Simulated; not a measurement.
# Is the response still linear at 0.35 V/Å? 1T-MnCl2 under 1T-ZrS2, AA

The dipole of a slab grows in proportion to a weak field along its normal. Does the weak-field slope carry to a strong field?

Set-up. Plane waves with PAW datasets (the program's set soft_2), PBE-D3(BJ); atoms held at their relaxed places, 18 Å of vacuum, dipole correction, cell area 11.53 Å², spin-polarised, 18×18 k-points, smearing 0.05 eV. Without field the slab has a gap of 1.03 eV.

```
  run  field (V/Å)  dipole (e·Å)
run 1        −0.10      −0.06129
run 2         0.00      −0.00536
run 3         0.10       0.05047
run 4         0.35             ?
```

Q: Estimate the withheld value from the rows shown.

A least-squares line through the 3 rows shown has slope 0.558800 and intercept −0.005393; no row lies more than 0.00003 e·Å off it. A perfect conductor with that slope would be 180.95 × 0.55880 / 11.53 = 8.77 Å thick. At 0.35 it gives 0.558800 × 0.35 + (−0.005393) = 0.19019 e·Å, beyond the rows fitted. Rounding and scatter of the rows alone allow about ±0.00012 e·Å there.

The run itself gives 0.18986 e·Å: a miss of −0.00033 e·Å. That is under 1 % of the induced dipole, so the response is still linear.

Caveats: Ions are held, so this is the electronic response. Of the series that stay linear within 1 %, this collection keeps about one in seven, and it keeps all that bend.

Wall times in the study that this comes from, which may hold more runs than are used here (PBE-D3(BJ), spin-polarised, ZrMnS2Cl2, 6 atoms, cutoff 420 eV), all on 4 threads of Arm Neoverse V2, shared host:

| run | k-mesh | runs | wall time |
| --- | --- | --- | --- |
| cell relaxation | 12×12×1 | 1 | 2.9 min |
| SCF, bands and DOS | 18×18×1 | 2 | 57 to 62 s each |
| SCF and bands | 18×18×1 | 4 | 48 to 49 s each |

[Logs are printed without paths, hosts, clocks, repeated set-up lines and the standing remarks that a program may print on its own settings, such as how far it seeks lower states.]
